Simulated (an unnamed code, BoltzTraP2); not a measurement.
# Band extrema and thermoelectric coefficients of LiTlCl2 (invented, alpha-NaFeO2 type), part 2 of 4

How do electrons and holes move in LiTlCl2 (invented, alpha-NaFeO2 type)? Find the band edges, their curvature and the transport coefficients against doping.

unnamed code; DFT PBEsol, scalar-relativistic, plane waves, PAW.

So far, gap on the ground-state mesh (eV): step 2 (a first look on a coarse mesh) 2.86; step 3 (relaxing cell and atoms) 2.04. The relaxed cell has a = 3.864, c = 21.242 Å (conventional setting).

### Step 4. Relaxation

Band edges move by tens of meV for each per cent of volume, so cell and ions are relaxed before anything is read from the bands.

input.yaml reads:

```yaml
crystal:
  lattice:
    - [1.9318467491, 1.1153522406, 7.0805942127]
    - [-1.9318467491, 1.1153522406, 7.0805942127]
    - [0.0, -2.2307044813, 7.0805942127]
  atoms:
    - { symbol: Li, position: [1.0, 0.0, 0.0] }
    - { symbol: Tl, position: [0.5, 0.5, 0.5] }
    - { symbol: Cl, position: [0.2691154477, 0.2691154477, 0.2691154477] }
    - { symbol: Cl, position: [0.7308845523, 0.7308845523, 0.7308845523] }
kpoints:
  mp_grid: { grid: [9, 9, 9] }
hamiltonian:
  xc: pbesol
scf:
  occupations: { method: gaussian, width: 0.02 }
output:
  forces: true
  stress: true
  eigenvalues: true
  write_density: true
  write_potential: true
  elf: true
  volumetric_format: npy
relax:
  adjacent_minimum: "off"
  f_tol: 0.005
  max_steps: 80
  cell: { stress_tol: 0.05 }
```

Command:

```
$ dft run input.yaml --threads 2 --pin off --max-ram 5120MiB --backend cpu --events-out ev --progress --plain --runs-dir out
```

Numbers of over 12 decimals in the logs are rounded to 6 here.

What it wrote:

```text
[...]
Crystal: 4 atoms, lattice volume = 91.539 Å³
Basis set: ecut = 420 eV, 1793 PW (Γ), FFT grids on a1−a2, a2, −a2+a3, exchange–correlation on 54×100×54 points (8 copies of the dense FFT grid, shifted against one another)
Bands: 19, of which v1, the nominal top of the filled ones, is band 15 counted from 1 (14 counted from 0)
Symmetry: 12 space group operations
[...]
k-points: 85 of 729
[...]
SCF iter   1: F=—  HF=-13625.625037 eV  |F-HF|=—  |Δ(HF+E_count)|=         —  Δρ=4.58e-3  dr2=3.67e-2  ethr=1.77e-3  ⟨swp⟩=6.2  Hψ=7435  notcnv=0
[...]
SCF iter   6: F=-13625.611900 eV  HF=-13625.611900 eV  |F-HF|=1.98e-8  |Δ(HF+E_count)|=   9.31e-7  Δρ=5.76e-6  dr2=4.16e-8  ethr=3.33e-10  ⟨swp⟩=9.5  Hψ=11538  notcnv=0
SCF 1 converged in 6 iterations: F = -13625.611900 eV  dr2 = 4.16e-8
[...]
relax step   1: F+E_penalty+E_count = -13625.61189989 eV  Δ(F+E_penalty+E_count) = +0.000e0 eV  max|allowed force component| = 3.941e-3 eV/Å  Δτ_max = 0.0000 Å  P = +0.047 GPa  Ω = 91.539 Å³  (6 SCF iters, dr2 threshold 1.00e-7 eV, accepted)
Crystal: 4 atoms, lattice volume = 91.654 Å³
[...]
SCF iter   4: F=-13625.611920 eV  HF=-13625.611920 eV  |F-HF|=2.32e-9  |Δ(HF+E_count)|=   2.43e-8  Δρ=2.86e-6  dr2=9.41e-9  ethr=5.83e-11  ⟨swp⟩=6.0  Hψ=10380  notcnv=0
SCF 2 converged in 4 iterations: F = -13625.611920 eV  dr2 = 9.41e-9
relax step   2: F+E_penalty+E_count = -13625.61191960 eV  Δ(F+E_penalty+E_count) = -1.971e-5 eV  max|allowed force component| = 1.673e-3 eV/Å  Δτ_max = 0.0006 Å  P = -0.002 GPa  Ω = 91.654 Å³  energy of the carried Pulay correction = -9.188e-6 eV  (4 SCF iters, dr2 threshold 1.75e-8 eV, accepted)
[...]
SCF iter   1: F=—  HF=-13625.611928 eV  |F-HF|=—  |Δ(HF+E_count)|=         —  Δρ=3.16e-6  dr2=1.01e-8  ethr=2.59e-7  ⟨swp⟩=3.1  Hψ=11849  notcnv=0
eigensolver tolerance schedule: the retry pair's looser diagonalisation over-reported the residual by 7671.99 of it (diagonalisation noise at 1.79 of the residual, at the tolerance the schedule requests for it); recorded, not acted on — ethr = c·dr2/N_el stays at c = 1.0e-1
[...]
SCF iter   2: F=—  HF=-13625.611929 eV  |F-HF|=—  |Δ(HF+E_count)|=   4.90e-7  Δρ=1.69e-6  dr2=3.12e-9  ethr=3.38e-11  ⟨swp⟩=3.0  Hψ=3674  notcnv=0
[...]
SCF iter   4: F=-13625.611929 eV  HF=-13625.611929 eV  |F-HF|=1.64e-11  |Δ(HF+E_count)|=  3.93e-10  Δρ=1.81e-7  dr2=1.70e-11  ethr=1.00e-12  ⟨swp⟩=4.2  Hψ=7853  notcnv=0
SCF 3 converged in 4 iterations: F = -13625.611929 eV  dr2 = 1.70e-11
relax step   3: F+E_penalty+E_count = -13625.61192865 eV  Δ(F+E_penalty+E_count) = -9.047e-6 eV  max|allowed force component| = 1.681e-3 eV/Å  Δτ_max = 0.0000 Å  P = -0.002 GPa  Ω = 91.654 Å³  stress off target by 4.54e-3 GPa  SCF on the basis re-selected at this cell (its energy is not comparable with the rows above)  (4 SCF iters)
basis re-selected at this cell: Δ(F+E_penalty+E_count) = -9.047e-6 eV, ΔP = -0.000 GPa vs the last step (what re-selecting the basis moved, of the pressure what is left beyond the Pulay correction that the steps carried, after the strain that the cell walked since its last selection, with what the two solves' SCF thresholds leave and, on support functions, any second-order correction that the steps lacked; it is no m [...]
SCF converged after 4 iterations
Free energy (F): -13625.611929 eV
[...]
Internal energy: -13625.611929 eV  (E = F + TS)
E sigma→0 (E₀):  -13625.611929 eV
Fermi energy:    5.242475 eV
[...]
--- Forces (eV/Å), atoms counted from 1 ---
  atom   1  Li     0.00000000     0.00000000    -0.00000000
  atom   2  Tl     0.00000000     0.00000000     0.00000000
  atom   3  Cl     0.00000000     0.00000000    -0.00168135
  atom   4  Cl    -0.00000000    -0.00000000     0.00168135
  max |Σ_I F_I| component: 7.89e-31 eV/Å
--- Stress (GPa, compression-positive) ---
       -0.004540      -0.000000       0.000000
       -0.000000      -0.004540      -0.000000
        0.000000      -0.000000       0.003466
  P = ⅓ Tr σ = -0.0019 GPa (-0.019 kbar)
--- Band table (eV; the first three rows and the last of 85) ---
  k-point 0: bands = [... 11 lower, 2.7236, 2.7236, 2.8554, 2.8554, 8.2928, 11.0064, 11.2446, 11.2446]
  k-point 1: bands = [... 11 lower, 2.6311, 2.6794, 2.8395, 3.2798, 8.5622, 10.3503, 11.2297, 11.3833]
  k-point 2: bands = [... 11 lower, 2.4487, 2.6050, 2.7561, 3.5793, 8.7929, 9.0279, 11.0160, 11.7457]
  k-point 84: bands = [... 11 lower, 2.5466, 2.6821, 2.9285, 4.0950, 8.1223, 10.5882, 10.6683, 11.4991]
--- Relaxed structure (2 steps of the walk, 2 accepted, 1 SCFs on fresh bases) ---
[...]
cell:  # Å, volume = 91.6537 Å³
    - [1.932044, 1.115466, 7.088025]
    - [-1.932044, 1.115466, 7.088025]
    - [3.0173053823672266e-19, -2.230932, 7.088025]
  atoms:
    - { symbol: Li, position: [1.000000, -1.1102230246251565e-16, 0.0] }
    - { symbol: Tl, position: [0.5, 0.5, 0.5] }
    - { symbol: Cl, position: [0.269143, 0.269143, 0.269143] }
    - { symbol: Cl, position: [0.730857, 0.730857, 0.730857] }
```

It took 11 s on 2 threads of Intel Xeon Platinum 8375C at 2.90GHz (Ice Lake), shared host; peak memory 0.52 GiB.

Relaxation path:

| step | energy less that of the first step (eV) | largest force component (eV/Å) | pressure (GPa) | volume (Å³) |
| --- | --- | --- | --- | --- |
| 1 | 0.0000 | 0.0039 | 0.05 | 91.54 |
| 2 | 0.0000 | 0.0017 | 0.00 | 91.65 |
| 3* | 0.0000 | 0.0017 | 0.00 | 91.65 |

Relaxation steps marked * repeat the geometry before them on a plane-wave basis chosen anew for their cell, so energy and pressure can jump there.

The run keeps the 12 symmetry operations that it works with, so distortions that break them were not tested.

| conventional cell, symmetrised | before | after | change |
| --- | --- | --- | --- |
| a (Å) | 3.864 | 3.864 | +0.0 % |
| b (Å) | 3.864 | 3.864 | +0.0 % |
| c (Å) | 21.242 | 21.264 | +0.1 % |
| volume (Å³/atom) | 22.88 | 22.91 | +0.1 % |

Final coordinates:

```cif
data_structure
_symmetry_space_group_name_H-M 'P 1'
_symmetry_Int_Tables_number 1
_cell_length_a 7.4308
_cell_length_b 7.4308
_cell_length_c 7.4308
_cell_angle_alpha 30.141
_cell_angle_beta 30.141
_cell_angle_gamma 30.141
_cell_volume 91.65
loop_
_atom_site_label
_atom_site_type_symbol
_atom_site_fract_x
_atom_site_fract_y
_atom_site_fract_z
_atom_site_occupancy
Li1 Li 0.00000 0.00000 0.00000 1
Tl2 Tl 0.50000 0.50000 0.50000 1
Cl3 Cl 0.26914 0.26914 0.26914 1
Cl4 Cl 0.73086 0.73086 0.73086 1
```

Numbers from this step:

- free energy: -13625.6119 eV
- pressure: -0.001871 GPa
- volume per atom: 22.91 Å³
- VBM k: 0.4444, 0.4444, 0.4444
- CBM k: 0, 0.4444, 0.4444
- gap on the ground-state mesh: 2.173 eV
- direct gap on the ground-state mesh: 3.329 eV

ELF in the ac plane of the conventional cell at fractional y = 0.000, with atoms of Li and Tl and Cl within 0.2 Å of it. It is the smooth field of the valence electrons, not physical close to the nuclei.

Values in units of 1e-1, 24 rows by 14 columns, each cell a mean:
```
5.1 3.7 1.3 1.2 2.7 3.5 3.9 4.0 3.8 3.2 1.9 0.8 2.0 4.5
0.2 0.4 1.2 3.1 5.1 6.4 7.0 7.1 6.9 6.0 4.3 2.1 0.7 0.2
0.1 0.2 0.5 1.0 1.7 2.2 2.6 2.7 2.4 2.0 1.4 0.7 0.3 0.2
0.2 0.3 0.7 1.6 2.4 2.9 3.1 3.1 3.0 2.7 2.1 1.2 0.5 0.3
2.4 2.0 1.5 1.4 2.0 2.7 3.1 3.3 3.0 2.4 1.7 1.5 1.8 2.2
7.7 7.8 7.4 6.0 3.7 1.7 0.9 0.8 1.1 2.4 4.7 6.7 7.6 7.8
5.3 7.1 8.4 8.5 7.1 4.0 1.1 0.5 2.0 5.4 7.9 8.6 8.1 6.2
7.3 7.0 6.3 5.0 3.1 1.4 0.5 0.4 0.8 2.0 3.9 5.6 6.7 7.2
0.9 0.8 0.7 1.1 2.4 3.9 4.8 5.0 4.5 3.3 1.8 0.9 0.7 0.8
0.3 0.3 0.7 2.2 4.8 6.7 7.7 7.8 7.3 6.0 3.8 1.6 0.6 0.3
2.9 2.6 2.1 1.6 1.7 2.5 3.4 3.7 3.1 2.2 1.6 1.9 2.4 2.8
1.4 1.9 3.3 4.0 3.1 1.9 0.8 0.6 1.2 2.5 3.6 3.9 2.7 1.6
2.1 2.6 3.5 3.7 2.8 1.7 0.9 0.7 1.1 2.1 3.2 3.8 3.2 2.3
2.2 2.0 1.6 1.5 2.2 3.4 4.5 4.8 4.1 2.8 1.7 1.4 1.7 2.1
0.2 0.3 0.8 2.5 5.0 6.8 7.7 7.9 7.5 6.3 3.8 1.5 0.4 0.2
1.8 1.5 1.1 1.0 1.7 2.8 3.6 3.7 3.3 2.3 1.3 1.0 1.3 1.7
7.8 7.8 7.4 6.3 4.2 1.9 0.5 0.3 1.0 2.8 5.2 6.9 7.6 7.8
5.2 7.0 8.4 8.4 6.9 3.9 1.0 0.5 1.9 5.2 7.8 8.6 8.0 6.2
7.5 7.2 6.4 4.7 2.8 1.5 1.2 1.1 1.2 1.8 3.6 5.5 6.8 7.4
1.4 1.2 1.1 1.5 2.3 3.0 3.4 3.6 3.3 2.8 1.9 1.2 1.1 1.3
0.2 0.3 0.7 1.4 2.1 2.5 2.7 2.7 2.6 2.3 1.8 1.0 0.4 0.2
0.1 0.2 0.5 1.3 2.2 3.0 3.4 3.5 3.3 2.7 1.8 1.0 0.4 0.2
0.2 0.3 1.1 3.0 5.3 6.6 7.2 7.3 7.0 6.1 4.4 2.2 0.8 0.3
6.9 5.3 1.7 0.7 1.7 2.4 2.8 2.8 2.7 2.3 1.4 0.7 3.2 6.3
```
Columns run along a (3.9 Å), rows up along c (21.3 Å), edges of the conventional cell, whose origin can differ from the input's. Atoms in or near the plane, at fractional coordinates: Li at (0.00, 0.00), Tl at (0.00, 0.50), Cl at (0.00, 0.27), Cl at (0.00, 0.73).

Valence density in the ac plane of the conventional cell at fractional y = 0.000, with atoms of Li and Tl and Cl within 0.2 Å of it. It is the smooth field of the valence electrons, not physical close to the nuclei.

Values in e/Å³, 24 rows by 14 columns, each cell a mean:
```
2.2 0.9 0.1 0.1 0.1 0.1 0.1 0.1 0.1 0.1 0.1 0.1 0.3 1.5
0.0 0.0 0.0 0.1 0.1 0.2 0.3 0.3 0.3 0.2 0.1 0.1 0.0 0.0
0.0 0.0 0.0 0.1 0.1 0.1 0.2 0.2 0.1 0.1 0.1 0.0 0.0 0.0
0.0 0.0 0.0 0.1 0.1 0.2 0.3 0.3 0.3 0.2 0.1 0.1 0.0 0.0
0.1 0.1 0.1 0.1 0.1 0.2 0.2 0.3 0.2 0.2 0.1 0.1 0.1 0.1
1.1 1.0 0.7 0.3 0.2 0.1 0.1 0.1 0.1 0.1 0.2 0.5 0.8 1.1
0.8 1.5 1.5 0.7 0.3 0.1 0.1 0.0 0.1 0.2 0.4 1.0 1.6 1.2
0.7 0.6 0.4 0.2 0.1 0.1 0.0 0.0 0.0 0.1 0.1 0.3 0.5 0.6
0.0 0.0 0.0 0.1 0.1 0.1 0.1 0.2 0.1 0.1 0.1 0.0 0.0 0.0
0.0 0.0 0.0 0.1 0.1 0.2 0.3 0.3 0.3 0.2 0.1 0.1 0.0 0.0
0.4 0.3 0.2 0.1 0.1 0.1 0.1 0.1 0.1 0.1 0.1 0.2 0.3 0.4
5.5 3.9 2.1 0.8 0.3 0.1 0.1 0.0 0.1 0.2 0.4 1.3 2.8 4.7
4.0 3.0 1.6 0.6 0.2 0.1 0.1 0.1 0.1 0.1 0.4 1.0 2.1 3.5
0.2 0.2 0.1 0.1 0.1 0.1 0.2 0.2 0.1 0.1 0.1 0.1 0.2 0.2
0.0 0.0 0.0 0.1 0.1 0.2 0.3 0.3 0.3 0.2 0.1 0.1 0.0 0.0
0.1 0.1 0.1 0.1 0.1 0.1 0.1 0.1 0.1 0.1 0.1 0.1 0.1 0.1
1.0 0.9 0.6 0.3 0.1 0.1 0.0 0.0 0.0 0.1 0.2 0.4 0.7 0.9
0.8 1.5 1.5 0.7 0.3 0.1 0.1 0.0 0.1 0.2 0.4 1.1 1.6 1.2
0.8 0.7 0.5 0.2 0.1 0.1 0.1 0.1 0.1 0.1 0.2 0.3 0.6 0.8
0.1 0.1 0.1 0.1 0.1 0.2 0.3 0.3 0.3 0.2 0.1 0.1 0.1 0.1
0.0 0.0 0.0 0.1 0.1 0.2 0.3 0.3 0.2 0.2 0.1 0.1 0.0 0.0
0.0 0.0 0.0 0.1 0.1 0.1 0.2 0.2 0.2 0.1 0.1 0.0 0.0 0.0
0.0 0.0 0.0 0.1 0.1 0.2 0.3 0.3 0.3 0.2 0.1 0.1 0.0 0.0
3.8 1.7 0.2 0.1 0.1 0.1 0.1 0.1 0.1 0.1 0.1 0.1 0.6 2.7
```
Columns run along a (3.9 Å), rows up along c (21.3 Å), edges of the conventional cell, whose origin can differ from the input's. Atoms in or near the plane, at fractional coordinates: Li at (0.00, 0.00), Tl at (0.00, 0.50), Cl at (0.00, 0.27), Cl at (0.00, 0.73).

Electrostatic potential energy in the ac plane of the conventional cell at fractional y = 0.000, with atoms of Li and Tl and Cl within 0.2 Å of it. With pseudopotentials it is smooth inside the atoms' cores, unlike the true potential.

Ten even steps from '0' (-40 eV) to '9' (10 eV), each cell a mean:
```
56899999999875
99999999999999
99999999999999
99999888889999
99999888889999
45799999999865
00279999999510
78899999999987
99999999999999
99999999999999
78899999999987
00158999987310
11368999997521
88999999999998
99999999999999
99999999999999
56899999999875
00279999998510
67899999999986
99999888889999
99999888889999
99999999999999
99999999999999
35799999999864
```
Columns run along a (3.9 Å; values clipped at the 3rd and 97th percentile), rows up along c (21.3 Å), edges of the conventional cell, whose origin can differ from the input's. Atoms in or near the plane, at fractional coordinates: Li at (0.00, 0.00), Tl at (0.00, 0.50), Cl at (0.00, 0.27), Cl at (0.00, 0.73).

### Step 5. Tighter thresholds

The runs that follow take small differences, which need a base closer to rest than an ordinary relaxation gives.

input.yaml reads:

```yaml
crystal:
  lattice:
    - [1.9320438649, 1.1154660455, 7.0880249863]
    - [-1.9320438649, 1.1154660455, 7.0880249863]
    - [0.0, -2.230932091, 7.0880249863]
  atoms:
    - { symbol: Li, position: [1.0, 0.0, 0.0] }
    - { symbol: Tl, position: [0.5, 0.5, 0.5] }
    - { symbol: Cl, position: [0.2691433828, 0.2691433828, 0.2691433828] }
    - { symbol: Cl, position: [0.7308566172, 0.7308566172, 0.7308566172] }
kpoints:
  mp_grid: { grid: [9, 9, 9] }
hamiltonian:
  xc: pbesol
scf:
  occupations: { method: fixed }
output:
  forces: true
  stress: true
  eigenvalues: true
relax:
  adjacent_minimum: "off"
  f_tol: 0.001
  max_steps: 60
  cell: { stress_tol: 0.01 }
```

What it wrote:

```text
[...]
Crystal: 4 atoms, lattice volume = 91.654 Å³
Basis set: ecut = 420 eV, 1793 PW (Γ), FFT grids on a1−a3, a2−a3, a3, exchange–correlation on 54×54×100 points (8 copies of the dense FFT grid, shifted against one another)
Bands: 19, of which v1, the nominal top of the filled ones, is band 15 counted from 1 (14 counted from 0)
Symmetry: 12 space group operations
[...]
--- Relaxed structure (3 steps of the walk, 3 accepted, 1 SCFs on fresh bases) ---
[...]
cell:  # Å, volume = 91.6499 Å³
    - [1.931830, 1.115343, 7.089299]
    - [-1.931830, 1.115343, 7.089299]
    - [0, -2.230685, 7.089299]
  atoms:
    - { symbol: Li, position: [1.0, 5.551115123125783e-17, 0.0] }
    - { symbol: Tl, position: [0.5, 0.5, 0.5] }
    - { symbol: Cl, position: [0.269124, 0.269124, 0.269124] }
    - { symbol: Cl, position: [0.730876, 0.730876, 0.730876] }
[key lines of the parts left out:]
SCF converged after 7 iterations
Free energy (F): -13625.611930 eV
Fermi energy:    4.155880 eV
P = ⅓ Tr σ = -0.0008 GPa (-0.008 kbar)
```

Wall time 13 s (2 threads); peak memory 0.52 GiB.

Little changed from the start: no atom moved by 0.005 Å and no cell edge by 0.1 %.

This step gave:

```yaml
pressure: -8.26e-4 GPa
```

### Step 6. Band mesh and path

A mesh of 18×18×18 points at fixed density shows where the extrema lie and feeds the interpolation.

input.yaml reads:

```yaml
crystal:
  lattice:
    - [1.9318301906, 1.1153426806, 7.0892986325]
    - [-1.9318301906, 1.1153426806, 7.0892986325]
    - [0.0, -2.2306853611, 7.0892986325]
  atoms:
    - { symbol: Li, position: [1.0, 0.0, 0.0] }
    - { symbol: Tl, position: [0.5, 0.5, 0.5] }
    - { symbol: Cl, position: [0.2691235704, 0.2691235704, 0.2691235704] }
    - { symbol: Cl, position: [0.7308764296, 0.7308764296, 0.7308764296] }
kpoints:
  mp_grid: { grid: [9, 9, 9] }
  band_path:
    path:
      - [[0.0, 0.0, 0.0], [0.5, 0.5, 0.5], [0.81683201, 0.18316799, 0.5]]
      - [[0.5, -0.18316799, 0.18316799], [0.5, 0.0, 0.0], [0.0, 0.0, 0.0], [0.341584, -0.341584, 0.0]]
      - [[0.658416, 0.0, 0.341584], [0.5, 0.0, 0.5], [0.0, 0.0, 0.0]]
    npoints: 8
hamiltonian:
  xc: pbesol
scf:
  occupations: { method: gaussian, width: 0.01 }
  n_extra_bands: 10
output:
  eigenvalues: true
  boltztrap: { nscf_kmesh: [18, 18, 18] }
checkpoint:
  read: start.run
  write: ck
  compress: false
  write_wavefunctions: false
  write_every: 100000
```

What it wrote:

```text
Warning: checkpoint.read: basis.xc_grid differs: saved 2, current 1 (points along each axis for each point of the dense box; where the key is left out runs that use forces, runs that use the stress, dielectric runs by a finite field, finite-displacement phonons, runs of phonons.displacement_patterns under a GGA or a meta-GGA, phonons by method: dfpt, dielectric runs by the response, runs on support functions, runs on [...]
[...]
Crystal: 4 atoms, lattice volume = 91.650 Å³
Basis set: ecut = 420 eV, 1793 PW (Γ), FFT grids on a1−a3, a2−a3, a3
Bands: 25, of which v1, the nominal top of the filled ones, is band 15 counted from 1 (14 counted from 0)
Symmetry: 12 space group operations
[...]
k-points: 85 of 729
[...]
SCF iter   3: F=-13625.611934 eV  HF=-13625.611934 eV  |F-HF|=2.36e-11  |Δ(HF+E_count)|=  6.55e-11  Δρ=3.30e-7  dr2=6.30e-11  ethr=1.00e-12  ⟨swp⟩=1.0  Hψ=4675  notcnv=0
SCF 1 converged in 3 iterations: F = -13625.611934 eV  dr2 = 6.30e-11
[...]
NSCF: frozen V_eff on 59 k-points
[...]
SCF converged after 3 iterations
Free energy (F): -13625.611934 eV
[...]
Internal energy: -13625.611934 eV  (E = F + TS)
E sigma→0 (E₀):  -13625.611934 eV
Fermi energy:    5.242510 eV
[...]
--- Band table (eV; the first three rows and the last of 85) ---
  k-point 0: bands = [... 11 lower, 2.7248, 2.7248, 2.8561, 2.8561, 8.2937, 11.0063, 11.2471, 11.2471, ... 6 higher]
  k-point 1: bands = [... 11 lower, 2.6324, 2.6794, 2.8401, 3.2804, 8.5634, 10.3520, 11.2322, 11.3835, ... 6 higher]
  k-point 2: bands = [... 11 lower, 2.4500, 2.6042, 2.7565, 3.5797, 8.7941, 9.0293, 11.0180, 11.7456, ... 6 higher]
  k-point 84: bands = [... 11 lower, 2.5479, 2.6825, 2.9291, 4.0951, 8.1234, 10.5894, 10.6702, 11.5012, ... 6 higher]
```

Elapsed: 19 s, on 2 threads; peak memory 0.85 GiB.

The electronic bands at the labelled points (eV, zero at the Fermi level of the run; v1 is the highest filled band, c1 the lowest empty one):

| point | v4 | v3 | v2 | v1 | c1 | c2 | c3 | c4 |
| --- | --- | --- | --- | --- | --- | --- | --- | --- |
| Γ | -2.52 | -2.52 | -2.39 | -2.39 | 3.05 | 5.76 | 6.00 | 6.00 |
| halfway | -2.56 | -2.34 | -2.34 | -1.62 | 2.82 | 5.28 | 6.20 | 6.20 |
| T | -2.60 | -2.31 | -2.31 | -1.05 | 2.52 | 5.03 | 6.52 | 6.52 |
| halfway | -3.11 | -2.88 | -2.63 | -1.69 | 3.26 | 3.99 | 4.64 | 6.59 |
| H2 | -3.72 | -3.20 | -3.01 | -1.99 | 2.23 | 2.28 | 4.74 | 7.48 |
| jump to H0 | -3.72 | -3.20 | -3.01 | -1.99 | 2.23 | 2.28 | 4.74 | 7.48 |
| halfway | -3.79 | -3.26 | -3.01 | -1.61 | 1.82 | 3.52 | 4.27 | 6.37 |
| L | -3.56 | -3.08 | -2.70 | -1.79 | 1.71 | 3.89 | 5.10 | 5.52 |
| halfway | -2.84 | -2.67 | -2.52 | -1.63 | 3.21 | 3.82 | 5.68 | 6.44 |
| Γ | -2.52 | -2.52 | -2.39 | -2.39 | 3.05 | 5.76 | 6.00 | 6.00 |
| halfway | -3.15 | -2.84 | -2.44 | -1.51 | 2.77 | 4.01 | 4.89 | 6.95 |
| S0 | -3.57 | -3.36 | -2.98 | -1.93 | 2.23 | 2.27 | 4.72 | 7.50 |
| jump to S2 | -3.57 | -3.36 | -2.98 | -1.93 | 2.23 | 2.27 | 4.72 | 7.50 |
| halfway | -3.35 | -2.91 | -2.73 | -2.39 | 1.37 | 3.55 | 4.65 | 6.59 |
| F | -3.26 | -2.76 | -2.48 | -2.46 | 0.98 | 4.36 | 4.73 | 5.66 |
| halfway | -2.92 | -2.66 | -2.43 | -1.68 | 3.00 | 4.03 | 5.65 | 6.16 |
| Γ | -2.52 | -2.52 | -2.39 | -2.39 | 3.05 | 5.76 | 6.00 | 6.00 |

The electronic bands as a text plot (rows in eV, shown from -4.7 to 5.5 only; labels by their first letter):

```
    5.3 | ++  +  +           +++++      + ++              +
    4.9 |   ++ ++   ++++    +       +       +    +++   +++    +
    4.4 |         ++    +++              +   ++++   +++++++
    4.0 |        +++       +++++++++      +++++      +     +++
    3.6 |        +        +        +     +++   +    +        ++
    3.2 |+     ++ + ++            + +++++                  ++  ++
    2.7 | +++ +    +  +  +                  +   + ++
    2.3 |    +      +++++        +           ++  +        +
    1.9 |                ++++++++              ++ ++
    1.5 |                                           +    +
    1.0 |                                            ++++
    0.6 |
    0.2 |
   -0.3 |
   -0.7 |
   -1.1 |   *****
   -1.5 |  *     **      ***   *****      *******          ***
   -2.0 | *        *   **   ***     **  **       ***     **   **
   -2.4 |*********  ***          ***************    *************
   -2.8 |     *******************************   ** **************
   -3.3 |*       **************     **  **  **** **********  ***
   -3.7 | *       ************    **      **   ***  **********
   -4.1 |  *********** ***   ******         ********      ***
   -4.5 |             **  *******                 ********
         Γ   T        H|H    L         Γ         S|S   F        Γ
```

On this path the gap is indirect, 2.03 eV, with the valence top at T and the conduction bottom at F. The least direct gap is 3.37 eV.

[end of part 2 of 4]

[Launcher and loader lines and one remark on files are left out of these logs.]

[Logs are printed without paths, hosts, clocks, repeated set-up lines and the standing remarks that a program may print on its own settings, such as how far it seeks lower states.]

[Hosts, paths, dates, database ids (printed as entryN), source tags and the programs' standing remarks are cut or masked in the printed files.]
